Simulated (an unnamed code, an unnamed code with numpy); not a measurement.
# Si: Seebeck coefficient, 300 K against p-type doping, fitted and tested on a withheld row

System: Si, 2 Si in the cell, space group Fd-3m. Cell as run: a = 3.850, b = 3.850, c = 3.850 Å, angles 60.0, 60.0, 60.0°, 2 atoms. From the study “Si: band edges, effective masses and transport”.

Method: DFT r2SCAN, scalar-relativistic, plane waves, PAW; PAW set soft_1 (unnamed code). Settings shared by all rows: cutoff 500 eV. At 300 K and 1e18 cm⁻³ the holes give a Lorenz number of 2.15e-8 V²/K², against 1.86e-8 for one parabolic band: non-parabolic or further bands raise it, and so does an edge that the interpolation resolves poorly, so the value is rough. Semilocal functionals usually give gaps that are too small, and light masses that are too light along with them. Without spin–orbit coupling the valence top is threefold; the coupling would split off one band and change the heavy-hole masses.

Boltzmann transport in rigid bands with a constant relaxation time, without phonon drag. Mean of the diagonal.

Results; the value marked ? is withheld:

| p-type doping (cm⁻³) | Seebeck coefficient, 300 K (μV/K) |
| --- | --- |
| 1.000e17 | 715.1 |
| 1.000e18 | 517.1 |
| 3.000e18 | ? |
| 1.000e19 | 323.1 |
| 3.000e19 | 236.8 |
| 1.000e20 | 149.1 |
| 3.000e20 | 73.6 |
| 1.000e21 | 32.5 |

Q: Fit the rows given and predict the Seebeck coefficient, 300 K at p-type doping = 3.000e18 cm⁻³.

**Law.** For a non-degenerate semiconductor the Seebeck coefficient moves by (k/e) ln 10 = 198 μV/K for each decade of carriers, a straight line in log10 n. Only rows with |S| over 200 μV/K (a picked bound, near the onset of degeneracy) and past any maximum of |S| are used. In symbols, S = c0 + c1 log10 n, with Seebeck coefficient, 300 K in μV/K.

**Fit.** Least squares on 4 rows: the means are 18.3693 for log10 n and 448.025 for the value; the sums about the means are Sxx = 3.63615 and Sxy = -703.979. So c1 = Sxy/Sxx = -193.606 and c0 = 448.025 − c1 × 18.3693 = 4004.42.

| p-type doping (cm⁻³) | log10 n | computed | fit | computed − fit |
| --- | --- | --- | --- | --- |
| 1.000e17 | 17 | 715.1 | 713.12 | 1.98 |
| 1.000e18 | 18 | 517.1 | 519.51 | -2.41 |
| 1.000e19 | 19 | 323.1 | 325.91 | -2.81 |
| 3.000e19 | 19.477 | 236.8 | 233.56 | 3.24 |

The slope is -194 μV/K a decade, 98 % of the non-degenerate 198.

**Prediction.** At p-type doping = 3.000e18 cm⁻³, log10 n = 18.477, so the law predicts 427.16 μV/K. The computed value is 423.5 μV/K, 3.66 below the prediction (0.9 % of it). The row lies between fitted rows, so this is an interpolation. The miss is 1.4 times the rms residual of the fit, 2.65.

Measured cost of this study's runs, whether or not they are used above (unnamed code, r2SCAN, Si, 2 atoms, cutoff 500 eV), all on 4 threads of Intel Xeon at 2.50GHz (Skylake/Cascade Lake), shared host:

| run | k-mesh | dense mesh | runs | wall time |
| --- | --- | --- | --- | --- |
| SCF | 6×6×6 | – | 1 | 1.6 s |
| cell relaxation | 8×8×8 | – | 2 | 3.3 to 7.2 s each |
| SCF, dense-mesh levels and bands, from a saved state | 8×8×8 | 18×18×18 | 1 | 4.6 s |
| SCF and states at listed k-points, from a saved state | 8×8×8 | – | 3 | 1.7 to 2.8 s each |

Each time is that of one step. Some steps read the files of earlier runs, which need not all be listed here.

[Hosts, paths, dates, database ids (printed as entryN), source tags and the programs' standing remarks are cut or masked in the printed files.]
